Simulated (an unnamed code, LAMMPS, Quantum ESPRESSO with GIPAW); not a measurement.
# From local structure to NMR parameters in Si5La4Al2CaO20

The model is a lanthanum aluminosilicate glass of 32 atoms, Si5La4Al2CaO20, relaxed by DFT.

```
atom  surroundings          further  mean bond (Å)  bridge angle (°)
 Si1            Q2  next 1 Al, 1 Si          1.649               130
 Si2            Q3  next 1 Al, 2 Si          1.642               143
 Si3            Q3  next 1 Al, 2 Si          1.642               139
 Si4            Q2        next 2 Si          1.651               149
 Si5            Q2  next 1 Al, 1 Si          1.652               135
 La6         La[5]                -          2.456                 -
 La7         La[7]                -          2.612                 -
 La8         La[6]                -          2.530                 -
 La9         La[8]                -          2.676                 -
Al10         Al[4]  next 1 Al, 2 Si          1.774               126
Al11         Al[4]  next 1 Al, 2 Si          1.765               125
```

Estimate the calculated NMR parameters of the sites listed (PBE; shieldings by GIPAW, field gradients by a separate PAW run).

Reference lines, from the same functional and files: 27Al: δ = (560.1 − σ) / 0.902, zero at aqueous Al3+, fitted to 7 measured sites in Al2O3, Al2PO4(OH)3, Al2SiO5, AlOOH, AlPO4 and Na2Al2B2O7, with a scatter of 4.1 ppm (standard error over the points kept); 29Si: δ = (307.4 − σ) / 1.249, zero at TMS, fitted to 10 measured sites in Al2Si2O5(OH)4, Al2SiO5, BaSiO3, Li2Si2O5, LiAlSi2O6, Mg3Si4O10(OH)2, SiO2, SrLi2SiO4 and Zn4Si2O7(OH)2·H2O, with a scatter of 1.5 ppm (standard error over the points kept). Those crystals were relaxed in atoms and cell by the unnamed code on the PAW set used for this model (soft_2). The σ that goes into the lines is σ_iso plus the shape term of a spherical sample, 5.9 ppm here. No line is used for 43Ca: fewer than four measured compounds were at hand. The silicon line rests on four-coordinate oxides alone. Of the shifts, some of 27Al (fitted from 12.6 to 70.3 ppm) lie beyond the fitted range, where the error can exceed the scatter.

σ_iso is given with the printed shape term taken off. C_Q is for 27Al and 139La.

```
atom  σ_iso (ppm)  span (ppm)  δ_iso (ppm)  C_Q (MHz)   η_Q
 Si1        402.9        23.0        -81.2          -     -
 Si2        416.5        93.9        -92.1          -     -
 Si3        420.1        83.3        -95.0          -     -
 Si4        418.3        97.6        -93.5          -     -
 Si5        411.9        50.9        -88.4          -     -
 La6         3929        1042            -       67.2  0.75
 La7         3736        1481            -      140.0  0.90
 La8         3737         844            -     -116.6  0.73
 La9         3924         884            -      100.7  0.68
Al10        491.2        48.3         69.9      -6.17  0.33
Al11        488.4        41.2         73.0      -6.59  0.34
```

The mean 29Si shift falls with the number of bridging anions, by 6 ppm per bridge from Q2 to Q3, the order on which Qn assignments rest, though the sites also differ in their next neighbours, which move the shift too. A cell this small, quenched at 20 K/ps, samples local units but gives no reliable shares of them. Strain and the lack of motion tend to raise the couplings of tetrahedral and modifier sites above measured ones. The swapped cations sit on sites inherited from the quenched model, so the network has not adjusted to them beyond a local relaxation. Non-bridging oxygen on aluminium is rare in real glasses unless modifiers are in large excess, and a fast quench makes more of it. The cell's shape was held, which leaves principal stresses that differ by up to 4.8 GPa. In tests on four oxide crystals this set-up gave field gradients 4 to 9 % above those of a second PAW code at oxygen, and 6 % below at Al in corundum. Spin-orbit coupling is missing, which matters for the heavy atoms and their light neighbours. The response used a single k-point, (¼, ¼, ¼). In tests on three oxide cells of about 25 atoms that left errors of 1 to 3.5 ppm on Si and Al, under 1 ppm on B, Li and H and 5 to 12 ppm on O (r.m.s., against a shifted 2×2×2 mesh); other nuclei were not tested. Spans missed by up to 10 ppm on Si and Al and by tens of ppm on O, so none are given for anions.

Measured cost of this study's runs, whether or not they are used above (PBE, CaLa4Al2Si5O20, 32 atoms), on shared hosts:

| program | run | k-mesh | cutoff | hardware | wall time |
| --- | --- | --- | --- | --- | --- |
| unnamed code | SCF and fields at the nuclei | 2×2×2 | 420 eV | 2 threads of Intel Xeon at 2.30GHz | 18 s |

Each time is that of one step. Some steps read the files of earlier runs, which need not all be listed here.

[Logs are printed without paths, hosts, clocks, repeated set-up lines and the standing remarks that a program may print on its own settings, such as how far it seeks lower states.]

[Hosts, paths, dates, database ids (printed as entryN), source tags and the programs' standing remarks are cut or masked in the printed files.]

[Where a shifted k mesh is named, it is that of the shielding runs; field gradients and relaxations by the unnamed code can have run on the unshifted mesh.]

[This study's Quantum ESPRESSO runs used a patched development version (8.0dev).]
